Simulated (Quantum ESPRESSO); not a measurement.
# BN(110), H on both faces, stepped through the number of layers, part 6 of 10

Wanted: a table for BN(110), H on both faces against the number of layers, and what can be fitted to it.

Quantum ESPRESSO 7.5; plane-wave DFT, PBE, GBRV ultrasoft pseudopotentials.

So far. Step 4 (Relaxing the ions, 3 layers): The relaxation lowers the energy by 16 meV an atom. Step 8 (Potential by pp.x, 3 layers): The slope in the vacuum is 0.100 eV/Å for an applied 0.10 V/Å, as it should be.

### 10. Band structure, 3 layers

Bands along a path place the edges.

The input, m0.bands.in:

```
&control
  prefix = 'm0.bands'
  outdir = './out'
  pseudo_dir = './pseudo'
  calculation = 'bands'
  tefield = .true.
  dipfield = .true.
/
&system
  ibrav = 0
  nat = 10
  ntyp = 3
  ecutwfc = 40
  ecutrho = 200
  occupations = 'smearing'
  smearing = 'fd'
  degauss = 0.002
  edir = 3
  emaxpos = 0.97
  eopreg = 0.04
  eamp = 0.0
  nbnd = 20
/
&electrons
  conv_thr = 1e-07
  mixing_beta = 0.4
  electron_maxstep = 120
  mixing_mode = 'local-TF'
/
ATOMIC_SPECIES
  H   1.0080  h_pbe_v1.4.uspp.F.UPF
  B   10.8100  b_pbe_v1.4.uspp.F.UPF
  N   14.0070  n_pbe_v1.2.uspp.F.UPF
CELL_PARAMETERS angstrom
  3.62362632200000 0.00000000000000 0.00000000000000
  0.00000000000000 2.56232690000000 0.00000000000000
  0.00000000000000 0.00000000000000 20.49063760348631
ATOMIC_POSITIONS crystal
  H   0.823158104200 0.000000000000 0.386327780700
  H   0.409023957000 0.500000000000 0.398259229000
  B   0.000061721300 0.000000000000 0.437203079300
  N   0.244586111800 0.500000000000 0.439316297200
  B   0.504533483400 0.500000000000 0.500000000000
  N   0.750453816200 0.000000000000 0.500000000000
  B   0.000061721300 0.000000000000 0.562796920700
  N   0.244586111800 0.500000000000 0.560683702800
  H   0.409023957000 0.500000000000 0.601740771000
  H   0.823158104200 0.000000000000 0.613672219300
K_POINTS crystal_b
5
  0.0000000000 0.0000000000 0.0000000000 10
  0.5000000000 0.0000000000 0.0000000000 10
  0.5000000000 0.5000000000 0.0000000000 10
  0.0000000000 0.5000000000 0.0000000000 10
  0.0000000000 0.0000000000 0.0000000000 1
```

Launch:

```console
> cp -r out/m0.f0.save out/m0.bands.save
> cp out/m0.f0.xml out/m0.bands.xml
> OMP_NUM_THREADS=1 mpirun -n 4 pw.x -nk 4 -in m0.bands.in > m0.bands.out
```

Log:

```text
[banner, memory and clock lines left out]
Program PWSCF v.7.5 starts

          URL

     Presently no symmetry can be used with electric field

     Atomic positions and unit cell read from directory:
     ./out/m0.bands.save/

     G-vector sticks info

     bravais-lattice index     =            0
     lattice parameter (alat)  =       6.8477  a.u.
     unit-cell volume          =    1283.8965 (a.u.)^3
     number of atoms/cell      =           10
     number of atomic types    =            3
     number of electrons       =        28.00
     number of Kohn-Sham states=           20
     kinetic-energy cutoff     =      40.0000  Ry
     charge density cutoff     =     200.0000  Ry
     Exchange-correlation= SLA  PW   PBE  PBE
                           (   1   4   3   4   0   0   0)

     celldm(1)=   6.847661  celldm(2)=   0.000000  celldm(3)=   0.000000
     celldm(4)=   0.000000  celldm(5)=   0.000000  celldm(6)=   0.000000

     crystal axes: (cart. coord. in units of alat)
               a(1) = (   1.000000   0.000000   0.000000 )
               a(2) = (   0.000000   0.707117   0.000000 )
               a(3) = (   0.000000   0.000000   5.654733 )

     reciprocal axes: (cart. coord. in units 2 pi/alat)
               b(1) = (  1.000000  0.000000  0.000000 )
               b(2) = (  0.000000  1.414194  0.000000 )
               b(3) = (  0.000000  0.000000  0.176843 )

     PseudoPot. # 1 for H  read from file:
     ./pseudo/h_pbe_v1.4.uspp.F.UPF
     Pseudo is Ultrasoft, Zval =  1.0
     Generated by new atomic code, or converted to UPF format
     Using radial grid of  615 points,  2 beta functions with:
                l(1) =   0
                l(2) =   0
     Q(r) pseudized with  8 coefficients,  rinner =    0.700

     PseudoPot. # 2 for B  read from file:
     ./pseudo/b_pbe_v1.4.uspp.F.UPF
     Pseudo is Ultrasoft + core correction, Zval =  3.0
     Generated by new atomic code, or converted to UPF format
     Using radial grid of  781 points,  4 beta functions with:
                l(1) =   0
                l(2) =   0
                l(3) =   1
                l(4) =   1
     Q(r) pseudized with  8 coefficients,  rinner =    1.100   1.100   1.100

     PseudoPot. # 3 for N  read from file:
     ./pseudo/n_pbe_v1.2.uspp.F.UPF
     Pseudo is Ultrasoft + core correction, Zval =  5.0
     Generated by new atomic code, or converted to UPF format
     Using radial grid of  729 points,  4 beta functions with:
                l(1) =   0
                l(2) =   0
                l(3) =   1
                l(4) =   1
     Q(r) pseudized with  8 coefficients,  rinner =    0.900   0.900   0.900

     atomic species   valence    mass     pseudopotential
     H                 1.00     1.00800     H ( 1.00)
     B                 3.00    10.81000     B ( 1.00)
     N                 5.00    14.00700     N ( 1.00)

     No symmetry found

   Cartesian axes

     site n.     atom                  positions (alat units)
         1        H      tau(   1) = (   0.8231581   0.0000000   2.1845803  )
         2        H      tau(   2) = (   0.4090240   0.3535584   2.2520494  )
         3        B      tau(   3) = (   0.0000617   0.0000000   2.4722665  )
         4        N      tau(   4) = (   0.2445861   0.3535584   2.4842162  )
         5        B      tau(   5) = (   0.5045335   0.3535584   2.8273663  )
         6        N      tau(   6) = (   0.7504538   0.0000000   2.8273663  )
         7        B      tau(   7) = (   0.0000617   0.0000000   3.1824660  )
         8        N      tau(   8) = (   0.2445861   0.3535584   3.1705164  )
         9        H      tau(   9) = (   0.4090240   0.3535584   3.4026831  )
        10        H      tau(  10) = (   0.8231581   0.0000000   3.4701523  )

     number of k points=    41  Fermi-Dirac smearing, width (Ry)=  0.0020
                       cart. coord. in units 2pi/alat
        k(    1) = (   0.0000000   0.0000000   0.0000000), wk =   0.0487805
        k(    2) = (   0.0500000   0.0000000   0.0000000), wk =   0.0487805
        k(    3) = (   0.1000000   0.0000000   0.0000000), wk =   0.0487805
        k(    4) = (   0.1500000   0.0000000   0.0000000), wk =   0.0487805
        k(    5) = (   0.2000000   0.0000000   0.0000000), wk =   0.0487805
        k(    6) = (   0.2500000   0.0000000   0.0000000), wk =   0.0487805
        k(    7) = (   0.3000000   0.0000000   0.0000000), wk =   0.0487805
        k(    8) = (   0.3500000   0.0000000   0.0000000), wk =   0.0487805
        k(    9) = (   0.4000000   0.0000000   0.0000000), wk =   0.0487805
        k(   10) = (   0.4500000   0.0000000   0.0000000), wk =   0.0487805
        k(   11) = (   0.5000000   0.0000000   0.0000000), wk =   0.0487805
        k(   12) = (   0.5000000   0.0707097   0.0000000), wk =   0.0487805
        k(   13) = (   0.5000000   0.1414194   0.0000000), wk =   0.0487805
        k(   14) = (   0.5000000   0.2121290   0.0000000), wk =   0.0487805
        k(   15) = (   0.5000000   0.2828387   0.0000000), wk =   0.0487805
        k(   16) = (   0.5000000   0.3535484   0.0000000), wk =   0.0487805
        k(   17) = (   0.5000000   0.4242581   0.0000000), wk =   0.0487805
        k(   18) = (   0.5000000   0.4949678   0.0000000), wk =   0.0487805
        k(   19) = (   0.5000000   0.5656774   0.0000000), wk =   0.0487805
        k(   20) = (   0.5000000   0.6363871   0.0000000), wk =   0.0487805
        k(   21) = (   0.5000000   0.7070968   0.0000000), wk =   0.0487805
        k(   22) = (   0.4500000   0.7070968   0.0000000), wk =   0.0487805
        k(   23) = (   0.4000000   0.7070968   0.0000000), wk =   0.0487805
        k(   24) = (   0.3500000   0.7070968   0.0000000), wk =   0.0487805
        k(   25) = (   0.3000000   0.7070968   0.0000000), wk =   0.0487805
        k(   26) = (   0.2500000   0.7070968   0.0000000), wk =   0.0487805
        k(   27) = (   0.2000000   0.7070968   0.0000000), wk =   0.0487805
        k(   28) = (   0.1500000   0.7070968   0.0000000), wk =   0.0487805
        k(   29) = (   0.1000000   0.7070968   0.0000000), wk =   0.0487805
        k(   30) = (   0.0500000   0.7070968   0.0000000), wk =   0.0487805
        k(   31) = (   0.0000000   0.7070968   0.0000000), wk =   0.0487805
        k(   32) = (   0.0000000   0.6363871   0.0000000), wk =   0.0487805
        k(   33) = (   0.0000000   0.5656774   0.0000000), wk =   0.0487805
        k(   34) = (   0.0000000   0.4949678   0.0000000), wk =   0.0487805
        k(   35) = (   0.0000000   0.4242581   0.0000000), wk =   0.0487805
        k(   36) = (   0.0000000   0.3535484   0.0000000), wk =   0.0487805
        k(   37) = (   0.0000000   0.2828387   0.0000000), wk =   0.0487805
[...]
-19.8811 -18.7772 -18.6686 -11.6021 -11.1980  -8.8226  -7.3530  -5.0548
    -4.6892  -4.6871  -4.0736  -3.9453  -3.4467  -3.1679   3.6539   4.1922
     4.7724   5.4414   5.4709   6.3779

          k = 0.5000 0.0000 0.0000 (  5482 PWs)   bands (ev):

   -19.7903 -18.8853 -18.6584 -11.6465 -11.1776  -8.8767  -7.3089  -5.1040
    -4.5321  -4.4711  -4.2401  -3.9422  -3.6160  -3.1219   3.7711   4.2893
     4.6751   5.4239   5.9327   5.9585

          k = 0.5000 0.0707 0.0000 (  5450 PWs)   bands (ev):

   -19.7572 -18.8507 -18.6293 -11.6077 -11.1484  -8.8625  -7.2839  -5.0871
    -5.0287  -4.5207  -4.1539  -4.1081  -3.5068  -3.1639   3.8153   4.3364
     4.7582   5.4781   6.0022   6.0203

          k = 0.5000 0.1414 0.0000 (  5468 PWs)   bands (ev):

   -19.6589 -18.7479 -18.5433 -11.4920 -11.0631  -8.8291  -7.2106  -5.7309
    -5.0778  -5.0610  -4.5432  -3.9884  -3.3802  -3.2875   3.9399   4.4711
     4.9790   5.6375   6.1824   6.2159

          k = 0.5000 0.2121 0.0000 (  5482 PWs)   bands (ev):

   -19.4988 -18.5797 -18.4040 -11.3009 -10.9295  -8.8101  -7.0947  -6.5523
    -5.7213  -5.3530  -4.8430  -3.9536  -3.4789  -3.3255   4.1288   4.6790
     5.2900   5.8953   6.4654   6.5255

          k = 0.5000 0.2828 0.0000 (  5464 PWs)   bands (ev):

   -19.2830 -18.3515 -18.2182 -11.0378 -10.7652  -8.8813  -7.4183  -6.9469
    -6.2898  -6.0824  -4.8384  -4.0250  -3.6906  -3.3396   4.3664   4.9427
     5.6619   6.2422   6.8542   6.9330

          k = 0.5000 0.3535 0.0000 (  5486 PWs)   bands (ev):

   -19.0216 -18.0725 -17.9964 -10.7081 -10.6120  -9.1496  -8.2388  -6.8934
    -6.7555  -6.6160  -4.9399  -4.1856  -3.8134  -3.4163   4.6380   5.2373
     6.0674   6.6591   7.3414   7.4258

          k = 0.5000 0.4243 0.0000 (  5498 PWs)   bands (ev):

   -18.7305 -17.7577 -17.7544 -10.5710 -10.3220  -9.6401  -8.8583  -7.6158
    -6.6475  -6.6256  -5.2355  -4.4182  -3.7735  -3.5514   4.9305   5.5271
     6.4325   7.0914   7.7505   7.8751

          k = 0.5000 0.4950 0.0000 (  5528 PWs)   bands (ev):

   -18.4343 -17.5144 -17.4312 -10.7763 -10.2493  -9.9031  -9.0887  -8.2457
    -6.5663  -6.4807  -5.5997  -4.6981  -3.7358  -3.6414   5.2357   5.7765
     6.6006   7.3664   7.8564   8.2476

          k = 0.5000 0.5657 0.0000 (  5530 PWs)   bands (ev):

   -18.1684 -17.3056 -17.1312 -11.1346 -10.8144  -9.5345  -9.0314  -8.6521
    -6.7512  -6.2219  -5.8067  -4.9902  -3.9447  -3.4995   5.5486   5.9805
     6.5456   7.2388   8.1328   8.2794

          k = 0.5000 0.6364 0.0000 (  5554 PWs)   bands (ev):

   -17.9787 -17.1610 -16.9117 -11.4283 -11.2116  -9.4481  -8.9141  -8.6103
    -7.1396  -5.9528  -5.8289  -5.2519  -4.1259  -3.3962   5.8563   6.1752
     6.3886   6.8839   8.2105   8.3195

          k = 0.5000 0.7071 0.0000 (  5552 PWs)   bands (ev):

   -17.9091 -17.1089 -16.8297 -11.5374 -11.3563  -9.4922  -8.8617  -8.4361
    -7.3772  -5.8198  -5.8015  -5.3927  -4.2014  -3.3587   6.0820   6.2181
     6.3257   6.6504   8.1970   8.3633

          k = 0.4500 0.7071 0.0000 (  5552 PWs)   bands (ev):

   -17.9188 -17.1148 -16.8443 -11.4950 -11.3224  -9.5261  -8.8634  -8.4109
    -7.3273  -5.8321  -5.8217  -5.4081  -4.1911  -3.3662   5.9984   6.1450
     6.3061   6.6896   7.9984   8.4282

          k = 0.4000 0.7071 0.0000 (  5526 PWs)   bands (ev):

   -17.9465 -17.1316 -16.8860 -11.3711 -11.2235  -9.6172  -8.8663  -8.3376
    -7.1896  -5.9164  -5.8265  -5.4565  -4.1690  -3.3875   5.7951   5.9663
     6.2115   6.8029   7.6159   8.5434

          k = 0.3500 0.7071 0.0000 (  5512 PWs)   bands (ev):

   -17.9888 -17.1575 -16.9484 -11.1750 -11.0687  -9.7423  -8.8640  -8.2223
    -6.9908  -6.0377  -5.8328  -5.5441  -4.1565  -3.4200   5.5562   5.7603
     5.9472   6.9765   7.3221   8.4421

          k = 0.3000 0.7071 0.0000 (  5528 PWs)   bands (ev):

   -18.0404 -17.1897 -17.0233 -10.9205 -10.8730  -9.8791  -8.8450  -8.0753
    -6.7590  -6.1791  -5.8377  -5.6787  -4.1744  -3.4596   5.3424   5.4905
     5.5915   7.1831   7.2049   8.1524

          k = 0.2500 0.7071 0.0000 (  5504 PWs)   bands (ev):

   -18.0957 -17.2247 -17.1021 -10.6585 -10.6253 -10.0118  -8.7928  -7.9102
    -6.5182  -6.3274  -5.8668  -5.8385  -4.2351  -3.5015   4.9496   5.1868
     5.4984   7.1835   7.3753   7.8851

          k = 0.2000 0.7071 0.0000 (  5506 PWs)   bands (ev):

   -18.1492 -17.2591 -17.1769 -10.4532 -10.3105 -10.1300  -8.6864  -7.7436
    -6.4736  -6.2889  -6.1106  -5.8327  -4.3371  -3.5412   4.4195   5.1009
     5.4952   7.1840   7.4923   7.6626

          k = 0.1500 0.7071 0.0000 (  5490 PWs)   bands (ev):

   -18.1960 -17.2896 -17.2413 -10.2848 -10.2270 -10.0024  -8.5071  -7.5930
    -6.6103  -6.4057  -6.0891  -5.8198  -4.4646  -3.5749   3.9560   5.0793
     5.5721   7.1794   7.4964   7.5051

          k = 0.1000 0.7071 0.0000 (  5472 PWs)   bands (ev):

   -18.2322 -17.3135 -17.2906 -10.2988 -10.1691  -9.7344  -8.2527  -7.4741
    -6.7402  -6.7285  -5.9340  -5.8027  -4.5902  -3.5999   3.5966   5.1008
     5.6954   7.1679   7.3921   7.4499

          k = 0.0500 0.7071 0.0000 (  5462 PWs)   bands (ev):

   -18.2551 -17.3286 -17.3214 -10.3428 -10.1052  -9.5467  -7.9496  -7.3986
    -7.0869  -6.8128  -5.8358  -5.7876  -4.6825  -3.6151   3.3689   5.1343
     5.8097   7.1565   7.3462   7.3874

          k = 0.0000 0.7071 0.0000 (  5434 PWs)   bands (ev):

   -18.2629 -17.3338 -17.3319 -10.3576 -10.0852  -9.4784  -7.7376  -7.3728
    -7.3124  -6.8442  -5.8022  -5.7815  -4.7164  -3.6201   3.2908   5.1498
     5.8565   7.1519   7.3368   7.3615

          k = 0.0000 0.6364 0.0000 (  5462 PWs)   bands (ev):

   -18.4890 -17.3933 -17.1505 -10.2490 -10.1950  -9.2711  -7.7631  -7.5585
    -7.3921  -6.5717  -5.9658  -5.7514  -4.6617  -3.5427   3.4084   4.8806
     6.1375   6.5809   6.9279   7.6943

          k = 0.0000 0.5657 0.0000 (  5444 PWs)   bands (ev):

   -18.9211 -17.5572 -16.8585 -10.2767  -9.9471  -8.9845  -8.0109  -7.6059
    -7.4423  -6.2378  -6.1645  -5.8257  -4.5176  -3.3506   3.7422   4.4758
     5.8511   6.0312   6.8146   7.0631

          k = 0.0000 0.4950 0.0000 (  5464 PWs)   bands (ev):

   -19.3794 -17.7909 -16.6430 -10.1908  -9.5219  -8.9360  -8.3549  -7.4981
    -7.2159  -6.5504  -5.9583  -5.7772  -4.3232  -3.1172   4.0832   4.2085
     5.2145   5.5346   6.0555   6.7492

          k = 0.0000 0.4243 0.0000 (  5482 PWs)   bands (ev):

   -19.8122 -18.0560 -16.5432  -9.9893  -9.0963  -9.0802  -8.5697  -7.5113
    -6.8495  -6.5944  -6.0766  -5.4257  -4.1072  -2.8963   3.6879   4.2711
     5.0844   5.1921   5.4674   6.0808

          k = 0.0000 0.3535 0.0000 (  5504 PWs)   bands (ev):

   -20.1975 -18.3203 -16.5422  -9.8810  -9.2969  -8.8319  -8.4424  -7.4804
    -7.0623  -6.0659  -5.9821  -5.0409  -3.8867  -2.7151   3.2871   3.8122
     4.5764   5.2504   5.4086   5.9846

          k = 0.0000 0.2828 0.0000 (  5502 PWs)   bands (ev):

   -20.5235 -18.5603 -16.6015  -9.9649  -9.5220  -8.7759  -7.9307  -7.5774
    -7.1201  -5.7724  -5.6129  -4.4767  -3.6704  -2.5819   2.9092   3.3748
     4.0979   4.9639   5.2790   5.7653

          k = 0.0000 0.2121 0.0000 (  5482 PWs)   bands (ev):

   -20.7827 -18.7601 -16.6832 -10.1155  -9.7134  -8.8271  -7.7449  -7.2531
    -7.1662  -5.4678  -5.2337  -3.8573  -3.4150  -2.4940   2.5845   3.0235
     3.7111   4.5934   5.2318   5.5622

          k = 0.0000 0.1414 0.0000 (  5459 PWs)   bands (ev):

   -20.9706 -18.9092 -16.7591 -10.2508  -9.8553  -8.9007  -7.8846  -7.2281
    -6.5940  -5.4180  -4.6589  -3.5464  -2.9490  -2.4430   2.3321   2.7691
     3.4276   4.3258   4.9176   5.6502

          k = 0.0000 0.0707 0.0000 (  5463 PWs)   bands (ev):

   -21.0844 -19.0010 -16.8112 -10.3399  -9.9420  -8.9562  -7.9730  -7.2748
    -6.1059  -5.4045  -4.2262  -3.4433  -2.5126  -2.4193   2.1673   2.6154
     3.2523   4.1644   4.6512   5.5642

          k = 0.0000 0.0000 0.0000 (  5461 PWs)   bands (ev):

   -21.1225 -19.0319 -16.8295 -10.3706  -9.9711  -8.9764  -8.0030  -7.2916
    -5.9232  -5.4027  -4.0644  -3.4146  -2.4130  -2.3466   2.1087   2.5640
     3.1923   4.1105   4.5421   5.4911

     XML data file, pseudopotentials, collected wavefunctions

                                        0.00s GPU  (     566 calls)
[key lines of the parts left out:]
Dipole field         -0.0000 Ry au,
```

Wall time 12 s (4 MPI ranks of Arm Neoverse V2, shared host); peak memory 0.29 GiB; 47 s of CPU time.

Numbers from this step:

* dipole along the normal: 0 e·Å
* valence top, on the run's zero: -2.347 eV
* conduction bottom, on the run's zero: 2.109 eV
* gap by band count: 4.455 eV

Band numbers count within the set of bands kept for display. The electronic bands at the labelled points (eV, zero at the highest filled level of the SCF mesh; v1 is the highest filled band, c1 the lowest empty one):

| point | v4 | v3 | v2 | v1 | c1 | c2 | c3 | c4 |
| --- | --- | --- | --- | --- | --- | --- | --- | --- |
| Γ | -1.72 | -1.07 | -0.07 | 0.00 | 4.46 | 4.91 | 5.54 | 6.46 |
| halfway | -1.66 | -0.96 | -0.67 | -0.39 | 5.00 | 5.51 | 6.23 | 7.11 |
| X | -1.89 | -1.60 | -1.27 | -0.78 | 6.12 | 6.64 | 7.02 | 7.77 |
| halfway | -2.59 | -1.84 | -1.47 | -1.07 | 6.98 | 7.58 | 8.41 | 9.01 |
| S | -3.45 | -3.05 | -1.85 | -1.01 | 8.43 | 8.56 | 8.67 | 9.00 |
| halfway | -3.52 | -3.49 | -1.89 | -1.15 | 7.30 | 7.53 | 7.85 | 9.53 |
| Y | -3.46 | -3.43 | -2.37 | -1.27 | 5.64 | 7.50 | 8.20 | 9.50 |
| halfway | -3.64 | -2.69 | -1.54 | -0.37 | 5.63 | 6.16 | 6.92 | 7.60 |
| Γ | -1.72 | -1.07 | -0.07 | 0.00 | 4.46 | 4.91 | 5.54 | 6.46 |

Along this path the valence top lies at Γ and the conduction bottom at Γ.

(Continued in part 7 of 10.)

[Logs are printed without paths, hosts, clocks, repeated set-up lines and the standing remarks that a program may print on its own settings, such as how far it seeks lower states.]

[Hosts, paths, dates, database ids (printed as entryN), source tags and the programs' standing remarks are cut or masked in the printed files.]

[Maps of the electrostatic potential energy from the unnamed code leave out the sawtooth potential of an applied field or a dipole correction, so their vacuum need not be flat; planar profiles and work functions include it.]
